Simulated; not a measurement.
# From PBE to G0W0: SnH5CN2Cl3 (CH(NH2)2SnCl3), part 2 of 2

Aim: the quasiparticle gap of SnH5CN2Cl3 (CH(NH2)2SnCl3), starting from PBE.

PBE, then G0W0 on it, plane waves, PAW. Known limits of the many-body steps: finite bands, screening cutoff and k mesh; no spin-orbit coupling in G0W0.

So far. Step 2 (Bands along the symmetry lines): Over mesh and path the gap is 2.351 eV, direct, at k = (0.500, 0.500, 0.500).

The structure was built from a prototype and need not be the compound's stable phase.

In doubt: masses and optical values from hybrid runs of this build are listed as unsure (in some of the runs), which bears on the screening that GW takes from such a start.

### 3. One-shot GW

G0W0 replaces the xc potential by a self-energy built once from the orbitals of the start. Levels are corrected in the window of bands that the input names, at points of the mesh.

This step: G0W0 on PBE, plane waves, PAW.

File input.yaml:

```yaml
crystal:
  lattice:
    - [5.7534106094, 0.0565224382, 0.5406424778]
    - [0.0565224382, 5.90242698, -0.0568665485]
    - [0.5406424778, -0.0568665485, 5.7531585966]
  atoms:
    - { symbol: C, position: [-0.0191334501, 0.9431655685, 0.0184933553] }
    - { symbol: H, position: [-0.0739214706, 0.7735878585, 0.0726635793] }
    - { symbol: "N", position: [0.8811961059, 0.0386980002, 0.8576262367] }
    - { symbol: "N", position: [0.1416099037, 0.0379622342, 0.1189826655] }
    - { symbol: H, position: [0.7609904345, 0.9535642949, -0.2176228289] }
    - { symbol: H, position: [0.2163219181, 0.9521680437, 0.2390893465] }
    - { symbol: H, position: [0.9293553354, 0.1943144251, 0.7901437977] }
    - { symbol: H, position: [0.2096843313, 0.1934640174, 1.071221361] }
    - { symbol: Sn, position: [0.4858416495, 0.492158811, 0.5139655596] }
    - { symbol: Cl, position: [0.4401893673, 0.5023865847, -0.0302046197] }
    - { symbol: Cl, position: [0.4967408958, -0.068976636, 0.5034459874] }
    - { symbol: Cl, position: [0.0299730751, 0.5030263699, 0.5592068357] }
kpoints:
  mp_grid: { grid: [4, 4, 4] }
hamiltonian:
  xc: pbe
scf:
  occupations: { method: fixed }
gw:
  n_empty_bands: 807
  ecut_chi: 150.0
  qp_bands: [v4, c4]
  qp_kpoints: band_edges
  screening: { model: contour_deformation }
```

Run with:

```console
$ dft run input.yaml --threads 3 --pin off --max-ram 92160MiB --backend cuda --events-out ev --progress --plain --runs-dir out --devices 1 --max-vram 13GiB  # rebuilt from the run's record
```

Numbers of over 12 decimals in the logs are rounded to 6 here.

What it wrote:

```text
GPUs: using 1 of 1 available (devices: 1).
[...]
GPU FFT provider: cuFFT
GPU libraries: cuBLAS 13.8.2, cuFFT 12.4.0, cuSOLVER 12.3.4
Crystal: 12 atoms, lattice volume = 193.606 Å³
Basis set: ecut = 420 eV, 3787 PW (Γ)
Bands: 39, of which v1, the nominal top of the filled ones, is band 27 counted from 1 (26 counted from 0)
Symmetry: 1 space group operations
[...]
k-points: 36 of 64 (time reversal used)
[...]
GPU buffer pool allocated for 64000 grid points (all kernels)
[...]
SCF iter   1: F=—  HF=-10367.778668 eV  |F-HF|=—  |Δ(HF+E_count)|=         —  Δρ=3.29e-3  dr2=3.51e-2  ethr=1.77e-3  ⟨swp⟩=4.9  Hψ=5321  notcnv=0  defer=357
[...]
SCF iter   8: F=-10367.765364 eV  HF=-10367.765364 eV  |F-HF|=2.24e-8  |Δ(HF+E_count)|=   2.71e-8  Δρ=4.82e-6  dr2=4.59e-8  ethr=1.85e-10  ⟨swp⟩=4.0  Hψ=3615  notcnv=0
SCF 1 converged in 8 iterations: F = -10367.765364 eV  dr2 = 4.59e-8
[...]
NSCF: frozen V_eff on 36 k-points
the band table was solved once the SCF had ended and its energy, with any forces and stress, was formed, with the checks that follow a solve (5991 applications of the Hamiltonian). They found nothing against the state; the energy, forces and stress were not computed again (output.eigenvalues in the input reference)
[...]
G₀W₀ screening: q 1/36
[... further progress lines ...]
SCF converged after 8 iterations
Free energy (F): -10367.765364 eV
[...]
Internal energy: -10367.765364 eV  (E = F + TS)
E sigma→0 (E₀):  -10367.765364 eV
Fermi energy:    2.239796 eV
[...]
--- Band table (eV; the first three rows and the last of 36) ---
  k-point 0: bands = [... 23 lower, 0.0886, 0.1676, 0.2011, 0.6091, 5.6107, 6.7033, 7.3982, 7.7759, ... 8 higher]
  k-point 1: bands = [... 23 lower, 0.0609, 0.1774, 0.2858, 0.7394, 5.6037, 6.3228, 7.1573, 7.4650, ... 8 higher]
  k-point 2: bands = [... 23 lower, 0.0861, 0.2000, 0.3697, 1.0746, 5.3397, 5.5913, 7.1360, 7.5074, ... 8 higher]
  k-point 35: bands = [... 23 lower, 0.2964, 0.4013, 0.4835, 2.2398, 4.5909, 4.8205, 5.1614, 5.5900, ... 8 higher]
--- G₀W₀: contour deformation, 6 samples at zero and on the imaginary axis and 2 off it, 64 q-points, 807 empty bands' worth ---
  eigenvalues of the whole cell's RPA ε∞ on this k-mesh (on a slab, of 1 + 4πα/V) = 3.0617, 3.5503, 3.8200; static W/v taken at q = 0 is 0.288370
  gw.qp_kpoints: band_edges: 33 of 36 stored k-points solved, in 2 passes; an edge of the gap read off the rows below is read off those points alone
    valence top: of the k-points left out ik 22 came nearest to being solved in a further pass, in band 27 (counted from 1, as in the quasiparticle table): it holds the edge there only if its correction is more favourable than any solved in that band by at least 1.299 eV; those differ by 0.279 eV
    conduction bottom: of the k-points left out ik 4 came nearest to being solved in a further pass, in band 28 (counted from 1, as in the quasiparticle table): it holds the edge there only if its correction is more favourable than any solved in that band by at least 1.070 eV; those differ by 1.060 eV
    ik  band        ε_KS         Σx   Σc(E_QP)       V_xc       Z   E_QP_lin       E_QP  E_QP is
     0    24      0.0886   -20.5808     3.0116   -16.1882  0.7407    -1.3473    -1.2924  root
     0    25      0.1676   -20.5706     3.0669   -16.0894  0.7408    -1.3040    -1.2467  root
     0    26      0.2011   -20.5897     3.0549   -16.1269  0.7416    -1.2635    -1.2068  root
     0    27      0.6091   -20.1605     2.6189   -16.2355  0.7447    -0.7446    -0.6970  root
     0    28      5.6107    -8.8618    -4.0990   -14.4918  0.7863     7.1866     7.1417  root
     0    29      6.7033    -5.0618    -3.5958    -9.2372  0.8180     7.2884     7.2829  root
     0    30      7.3982    -7.8052    -4.1071   -12.5216  0.7625     8.0189     8.0074  root
     0    31      7.7759    -9.1217    -4.4103   -14.2093  0.7440     8.4720     8.4532  root
     1    24      0.0609   -20.5370     3.0218   -16.1208  0.7419    -1.3886    -1.3334  root
     1    25      0.1774   -20.5748     3.0217   -16.1574  0.7417    -1.2737    -1.2182  root
     1    26      0.2858   -20.7687     2.9434   -16.4198  0.7483    -1.1711    -1.1198  root
     1    27      0.7394   -19.6523     2.2654   -16.1383  0.7498    -0.5503    -0.5092  root
     1    28      5.6037    -8.9472    -4.1000   -14.5804  0.7858     7.1819     7.1369  root
     1    29      6.3228    -8.1732    -3.7657   -12.5093  0.7825     6.9003     6.8932  root
     1    30      7.1573    -6.1500    -3.8221   -10.5955  0.7966     7.7884     7.7806  root
     1    31      7.4650    -8.0730    -4.1763   -12.8865  0.7617     8.1156     8.1021  root
     2    24      0.0861   -20.5840     3.0186   -16.1692  0.7424    -1.3649    -1.3102  root
     2    25      0.2000   -20.5099     3.0301   -16.0882  0.7407    -1.2476    -1.1917  root
     2    26      0.3697   -20.9265     2.8718   -16.6630  0.7521    -1.0694    -1.0220  root
     2    27      1.0746   -18.9923     1.6247   -16.2318  0.7597    -0.0901    -0.0611  root
     2    28      5.3397    -8.4173    -3.5751   -12.5361  0.7915     5.8883     5.8833  root
     2    29      5.5913    -8.9923    -4.0912   -14.6119  0.7857     7.1643     7.1197  root
     2    30      7.1360    -7.5797    -4.0157   -12.1982  0.7696     7.7480     7.7388  root
     2    31      7.5074    -8.5632    -4.2243   -13.4431  0.7590     8.1777     8.1629  root
     5    24      0.0799   -20.4488     3.0084   -16.0572  0.7412    -1.3580    -1.3033  root
     5    25      0.2921   -20.6417     3.0409   -16.1963  0.7416    -1.1683    -1.1125  root
     5    26      0.3865   -20.9711     2.8330   -16.7499  0.7543    -1.0474    -1.0016  root
     5    27      1.3332   -18.6315     1.3844   -16.1419  0.7645     0.2027     0.2279  root
     5    28      5.1696    -8.1878    -3.5208   -12.2344  0.7941     5.6999     5.6954  root
     5    29      5.6092    -9.0551    -4.0974   -14.6850  0.7852     7.1869     7.1417  root
     5    30      6.1847    -8.5636    -3.8142   -12.9680  0.7791     6.7825     6.7748  root
     5    31      7.1524    -7.4804    -3.9724   -12.0413  0.7739     7.7490     7.7409  root
     6    24      0.0337   -20.5002     3.0047   -16.1093  0.7422    -1.4069    -1.3525  root
     6    25      0.2630   -20.6290     3.0271   -16.2013  0.7420    -1.1929    -1.1376  root
     6    26      0.3430   -20.8818     2.8743   -16.6135  0.7519    -1.0990    -1.0510  root
     6    27      0.9713   -19.1855     1.9009   -16.0946  0.7559    -0.2529    -0.2187  root
     6    28      5.6132    -8.9499    -4.0886   -14.5488  0.7856     7.1673     7.1235  root
     6    29      6.1337    -8.3720    -3.7295   -12.6899  0.7812     6.7293     6.7221  root
     6    30      6.3603    -8.4077    -3.8687   -12.8822  0.7798     6.9746     6.9661  root
     6    31      7.2106    -6.9633    -3.9200   -11.4746  0.7809     7.8098     7.8019  root
[...]
34    28      4.7870    -7.6252    -3.4349   -11.5528  0.7982     5.2834     5.2797  root
    34    29      4.9330    -7.9191    -3.4746   -11.8943  0.7989     5.4374     5.4336  root
    34    30      5.5702    -8.9194    -4.0709   -14.4664  0.7862     7.0876     7.0463  root
    34    31      6.2202    -8.7404    -3.8411   -13.2316  0.7812     6.8794     6.8702  root
    35    24      0.2964   -20.7488     2.9724   -16.3846  0.7446    -1.1476    -1.0954  root
    35    25      0.4013   -20.8217     3.0135   -16.4005  0.7434    -1.0605    -1.0064  root
    35    26      0.4835   -20.7493     2.9463   -16.4262  0.7437    -0.9447    -0.8933  root
    35    27      2.2398   -17.4532     0.7169   -15.7089  0.7777     1.1960     1.2125  root
    35    28      4.5909    -7.3228    -3.3987   -11.2043  0.8009     5.0771     5.0736  root
    35    29      4.8205    -7.9800    -3.4454   -11.9074  0.7977     5.3060     5.3025  root
    35    30      5.1614    -8.6314    -3.5768   -12.7963  0.7981     5.7549     5.7495  root
    35    31      5.5900    -8.9196    -4.0872   -14.4871  0.7860     7.1121     7.0702  root
```

Run time: 5.7 min. Hardware: 1 × NVIDIA H100 80GB HBM3 (shared by 6 runs) with 3 threads of AMD EPYC 7R13 (Zen 3), shared host; peak memory 6.8 GiB; 10 min of CPU time.

This step gave:

```
bands summed                                    : 834
RPA ε∞ on this mesh (eigenvalues)               : 3.062, 3.550, 3.820
plane waves in the screening matrix             : 803
q-points in the mesh                            : 64
G0W0 gap over the corrected points              : 3.861 eV
k of the valence top                            : -0.5, -0.5, -0.5
k of the conduction bottom                      : -0.5, -0.5, -0.5
starting gap on the mesh                        : 2.351 eV
Z at the valence top                            : 0.7777
Z at the conduction bottom                      : 0.8009
least direct G0W0 gap over the corrected points : 3.861 eV
```

Over 33 of 36 irreducible mesh points the G0W0 gap is 3.861 eV, direct, at k = (-0.500, -0.500, -0.500). The PBE gap of this run on the mesh is 2.351 eV. The two states that bound the G0W0 gap lie that far apart at the start, so the correction of the gap is 3.861 − 2.351 = +1.510 eV.

Labels follow the order of the start: v1 is the top filled band, c1 the lowest empty one; levels that stay degenerate share a row, the window can cut a multiplet, doubted levels are not marked in this list, bands outside the window were not corrected, and the list may be a part of the corrected levels. The levels before and after the correction (eV, zero at the valence-band top of each column):

```
           conduction bottom  valence top
Kohn-Sham               2.35         0.00
     G0W0               3.86         0.00
```

```
                         level  occupation  energy (eV)
Kohn-Sham  (-0.5 -0.5 -0.5) v4           2       -1.943
Kohn-Sham  (-0.5 -0.5 -0.5) v3           2       -1.839
Kohn-Sham  (-0.5 -0.5 -0.5) v2           2       -1.756
Kohn-Sham  (-0.5 -0.5 -0.5) v1           2        0.000
Kohn-Sham  (-0.5 -0.5 -0.5) c1           0        2.351
Kohn-Sham  (-0.5 -0.5 -0.5) c2           0        2.581
Kohn-Sham  (-0.5 -0.5 -0.5) c3           0        2.922
Kohn-Sham  (-0.5 -0.5 -0.5) c4           0        3.350
     G0W0  (-0.5 -0.5 -0.5) v4           2       -2.308
     G0W0  (-0.5 -0.5 -0.5) v3           2       -2.219
     G0W0  (-0.5 -0.5 -0.5) v2           2       -2.106
     G0W0  (-0.5 -0.5 -0.5) v1           2        0.000
     G0W0  (-0.5 -0.5 -0.5) c1           0        3.861
     G0W0  (-0.5 -0.5 -0.5) c2           0        4.090
     G0W0  (-0.5 -0.5 -0.5) c3           0        4.537
     G0W0  (-0.5 -0.5 -0.5) c4           0        5.858
```

The parts of the quasiparticle energy for the two states that bound the G0W0 gap, in eV on the run's own scale (QP = start + Σx + Σc − Vxc, with Σc at the quasiparticle energy):

```
             edge                         k  band  start       Σx      Σc      Vxc      Z     QP
      valence top  (-0.500, -0.500, -0.500)    27  2.240  −17.453   0.717  −15.709  0.778  1.212
conduction bottom  (-0.500, -0.500, -0.500)    28  4.591   −7.323  −3.399  −11.204  0.801  5.074
```

### 4. Spin-orbit coupling

This run has two-component orbitals with spin-orbit coupling.

This step: DFT, PBE with spin-orbit coupling, plane waves, PAW.

Changes to input.yaml since step 3:

```diff
@@ -20,2 +20,5 @@
   mp_grid: { grid: [4, 4, 4] }
+  band_path:
+    path: [[0.0, 0.0, 0.0], [0.5, 0.0, 0.0], [0.5, 0.5, 0.0], [0.5, 0.5, 0.5]]
+    npoints: 1
 hamiltonian:
@@ -24,7 +27,7 @@
   occupations: { method: fixed }
-gw:
-  n_empty_bands: 807
-  ecut_chi: 150.0
-  qp_bands: [v4, c4]
-  qp_kpoints: band_edges
-  screening: { model: contour_deformation }
+  n_extra_bands: 16
+magnetization:
+  noncollinear: true
+  spin_orbit: true
+output:
+  eigenvalues: true
```

What it wrote:

```text
[...]
GPUs: using 1 of 1 available (devices: 1).
[...]
non-collinear run that drives no moment, with spin-orbit: no starting moment large enough to seed its density (crystal.atoms[].spin), no starting occupations that ask for one, no magnetisation constraint and no magnetic field, so the semilocal B_xc is pinned to zero
[...]
GPU FFT provider: cuFFT
GPU libraries: cuBLAS 13.8.2, cuFFT 12.4.0, cuSOLVER 12.3.4
Crystal: 12 atoms, lattice volume = 193.606 Å³
Basis set: ecut = 420 eV, 3787 PW (Γ)
Bands: 70, of which v1, the nominal top of the filled ones, is band 54 counted from 1 (53 counted from 0)
Symmetry: 1 space group operations + 1 with time reversal
[...]
k-points: 36 of 64 (time reversal used)
Projection manifold: j_resolved (fully-relativistic pseudo-atomic orbitals)
[...]
GPU buffer pool allocated for 64000 grid points (all kernels)
[...]
SCF iter   1: F=—  HF=-10372.861767 eV  |F-HF|=—  |Δ(HF+E_count)|=         —  Δρ=7.30e-2  dr2=9.21e0  dr2_m=0.00e0 (ungated)  ethr=3.10e-3  |M|=0.00e0 ∫|m|=0.00e0 μB  |m|>n=0.0e0 m-floor=0.0e0 τ_xc=0.0e0  β_m=0.30  ⟨swp⟩=5.1  Hψ=10534  notcnv=0  defer=411
[...]
spin=Noncollinear: Resta preconditioning applied to the charge; magnetization (m_x, m_y, m_z) channels mix plain (no charge-response kernel on spin).
SCF iter   2: F=—  HF=-10370.919722 eV  |F-HF|=—  |Δ(HF+E_count)|=    1.94e0  Δρ=4.53e-2  dr2=3.39e0  dr2_m=0.00e0 (ungated)  ethr=3.10e-3  |M|=0.00e0 ∫|m|=0.00e0 μB  |m|>n=0.0e0 m-floor=0.0e0 τ_xc=0.0e0  β_m=0.50  ⟨swp⟩=3.0  Hψ=4879  notcnv=0  defer=422
[...]
SCF iter  10: F=-10369.921239 eV  HF=-10369.921239 eV  |F-HF|=5.22e-8  |Δ(HF+E_count)|=   1.88e-7  Δρ=3.58e-6  dr2=2.41e-8  dr2_m=0.00e0 (ungated)  ethr=1.85e-10  |M|=0.00e0 ∫|m|=0.00e0 μB  |m|>n=0.0e0 m-floor=0.0e0 τ_xc=0.0e0  ⟨swp⟩=19.6  Hψ=15810  notcnv=0
SCF 1 converged in 10 iterations: F = -10369.921239 eV  dr2 = 2.41e-8
[...]
concurrent solve slots: 2 of 3 are kept, ahead of what memory takes: no pass of the eigensolver takes more rounds on 2
[...]
SCF converged after 10 iterations
Magnetization: |M| = 0.0000 μB,  M = (+0.0000, +0.0000, +0.0000) μB
Absolute magnetization: 0.0000 μB (∫|m|)
  site 0: m = (+0.0000, +0.0000, +0.0000) μB, |m| = 0.0000 μB  (R = 0.45 Å)
  site 1: m = (+0.0000, +0.0000, +0.0000) μB, |m| = 0.0000 μB  (R = 0.45 Å)
  site 2: m = (+0.0000, +0.0000, +0.0000) μB, |m| = 0.0000 μB  (R = 0.42 Å)
  site 3: m = (+0.0000, +0.0000, +0.0000) μB, |m| = 0.0000 μB  (R = 0.42 Å)
  site 4: m = (+0.0000, +0.0000, +0.0000) μB, |m| = 0.0000 μB  (R = 0.42 Å)
  site 5: m = (+0.0000, +0.0000, +0.0000) μB, |m| = 0.0000 μB  (R = 0.42 Å)
  site 6: m = (+0.0000, +0.0000, +0.0000) μB, |m| = 0.0000 μB  (R = 0.42 Å)
  site 7: m = (+0.0000, +0.0000, +0.0000) μB, |m| = 0.0000 μB  (R = 0.42 Å)
  site 8: m = (+0.0000, +0.0000, +0.0000) μB, |m| = 0.0000 μB  (R = 1.07 Å)
  site 9: m = (+0.0000, +0.0000, +0.0000) μB, |m| = 0.0000 μB  (R = 0.95 Å)
  site 10: m = (+0.0000, +0.0000, +0.0000) μB, |m| = 0.0000 μB  (R = 1.00 Å)
  site 11: m = (+0.0000, +0.0000, +0.0000) μB, |m| = 0.0000 μB  (R = 0.95 Å)
Free energy (F): -10369.921239 eV
[...]
Internal energy: -10369.921239 eV  (E = F + TS)
E sigma→0 (E₀):  -10369.921239 eV
Fermi energy:    2.235389 eV
[...]
--- Band table (eV; the first three rows and the last of 36) ---
  k-point 0: bands = [... 50 lower, 0.2110, 0.2110, 0.6129, 0.6129, 5.6091, 5.6091, 6.6980, 6.6980, ... 12 higher]
  k-point 1: bands = [... 50 lower, 0.2852, 0.2890, 0.7130, 0.7712, 5.6012, 5.6026, 6.2158, 6.3500, ... 12 higher]
  k-point 2: bands = [... 50 lower, 0.3700, 0.3700, 1.0780, 1.0780, 5.3075, 5.3075, 5.5896, 5.5896, ... 12 higher]
  k-point 35: bands = [... 50 lower, 0.4868, 0.4868, 2.2354, 2.2354, 4.4754, 4.4754, 4.8737, 4.8737, ... 12 higher]
```

Elapsed: 9.4 s, on 1 × NVIDIA H100 80GB HBM3 (shared by 6 runs) with 3 threads; peak memory 1 GiB; 14 s of CPU time.

This step gave:

* gap: 2.240 eV
* valence top at: R
* conduction bottom at: R
* least direct gap: 2.240 eV

Over mesh and listed points the gap is 2.240 eV, direct, at k = (0.500, 0.500, 0.500). PBE+SOC against PBE: 2.240 − 2.351 = −0.111 eV, with the same mesh, set of files (read in its fully relativistic form for the spin-orbit run) and cutoff, and both edges at the same k points. The spin-orbit run sees mesh and listed points alone, so its gap is an upper bound: the coupling can move an edge off these points, the more so as this crystal has no centre of inversion, and the change over the zone, its sign included where it is small, is not known.

### 5. The runs together

Each gap is the least one over the points named; times are wall times on shared hosts, not benchmarks. A G0W0 time includes the run's own self-consistent start. Runs with listed points see these and the mesh alone, so an edge that moves elsewhere is missed. Rows marked * are further runs, not shown as steps, whose inputs differ from the G0W0 step on the same start in the columns given; solver thresholds can differ too. Symmetry makes (0.500, 0.500, 0.500) and (-0.500, -0.500, -0.500) one point.

```
    level   mesh       files, cutoff  bands summed, screening                            points  gap (eV)               valence top         conduction bottom  least direct gap (eV)     time
      PBE  4×4×4  soft_2 PAW, 420 eV                        -                     mesh and path     2.351     (0.500, 0.500, 0.500)     (0.500, 0.500, 0.500)                  2.351    9.9 s
  PBE+SOC  4×4×4  soft_2 PAW, 420 eV                        -            mesh and listed points     2.240     (0.500, 0.500, 0.500)     (0.500, 0.500, 0.500)                  2.240    9.4 s
G0W0@PBE*  4×4×4  soft_2 PAW, 420 eV               231, 60 eV    all 36 irreducible mesh points     3.683  (-0.500, -0.500, -0.500)  (-0.500, -0.500, -0.500)                  3.683     76 s
 G0W0@PBE  4×4×4  soft_2 PAW, 420 eV              834, 150 eV  33 of 36 irreducible mesh points     3.861  (-0.500, -0.500, -0.500)  (-0.500, -0.500, -0.500)                  3.861  5.7 min
```

### 6. Summary of results

- PBE gap over mesh and path: 2.351 eV, direct, at k = (0.500, 0.500, 0.500)
- G0W0@PBE gap over 33 of 36 irreducible mesh points: 3.861 eV, direct, at k = (-0.500, -0.500, -0.500)
- PBE+SOC gap over mesh and listed points: 2.240 eV
- GW settings: 4×4×4 mesh, 807 empty bands, screening to 150 eV
- known limits: finite bands, screening cutoff and k mesh; no spin-orbit coupling in G0W0

What this shows: Over 33 of 36 irreducible mesh points the G0W0 gap is 3.861 eV, direct, at k = (-0.500, -0.500, -0.500). The PBE gap of this run on the mesh is 2.351 eV. The two states that bound the G0W0 gap lie that far apart at the start, so the correction of the gap is 3.861 − 2.351 = +1.510 eV. The valence state moves by 1.212 − 2.240 = −1.028 eV and the conduction state by 5.074 − 4.591 = +0.483 eV, on the run's own scale; with 231 bands the edge states move by −0.569 and +0.763 eV, so the split between the edges depends on the bands and cutoff. Both edges that PBE shows over mesh and path lie at k points where levels were corrected. Levels at other points were not corrected, so a lower G0W0 gap elsewhere in the zone is not ruled out. From 231 bands and 60 eV to 834 bands and 150 eV the gap moves by 3.861 − 3.683 = +0.178 eV; bands and screening cutoff rise together, so their parts are not told apart. Two runs can't test a law of convergence, so the limit is not known. G0W0 on other starts in this series, not shown as steps and not all at these settings: 4.182 eV on HSE06 (4×4×4, soft_2 PAW, 402 bands, 90 eV). PBE+SOC against PBE: 2.240 − 2.351 = −0.111 eV, with the same mesh, set of files (read in its fully relativistic form for the spin-orbit run) and cutoff, and both edges at the same k points. The spin-orbit run sees mesh and listed points alone, so its gap is an upper bound: the coupling can move an edge off these points, the more so as this crystal has no centre of inversion, and the change over the zone, its sign included where it is small, is not known. What spin-orbit coupling does to the G0W0 levels was not computed, so no sum with the G0W0 gap is formed. The G0W0 runs are scalar-relativistic. No pair of G0W0 runs that differ in the mesh alone is shown (4×4×4 is a supercell whose nearest images lie 23 Å apart), so the error from the mesh is not known here. G0W0 is shown with one set of atomic data (soft_2 PAW), so the error from the files is not known here.

[Paths, hosts, dates, memory and timing lines, banners, echoed tables and standing remarks are left out of the program output.]

[Logs are printed without paths, hosts, clocks, repeated set-up lines and the standing remarks that a program may print on its own settings, such as how far it seeks lower states.]

[Runs of the session that timed out or met a known fault of the program may be left out.]

[Cells called generated may have been cut or substituted from an entry of the Crystallography Open Database or the Materials Project.]

[Hosts, paths, dates, database ids (printed as entryN), source tags and the programs' standing remarks are cut or masked in the printed files.]

[Where an RPA ε∞ is given, it is that of the G0W0 mesh and is not shown converged in it. Names of k-points follow the symmetry that the program found, which can be lower than the space group named. Band edges on a path are those of the sampled points; other points can move an edge, and change direct to indirect where valleys lie close.]

[Hybrid gaps are those of their k-mesh and are not shown converged in it.]
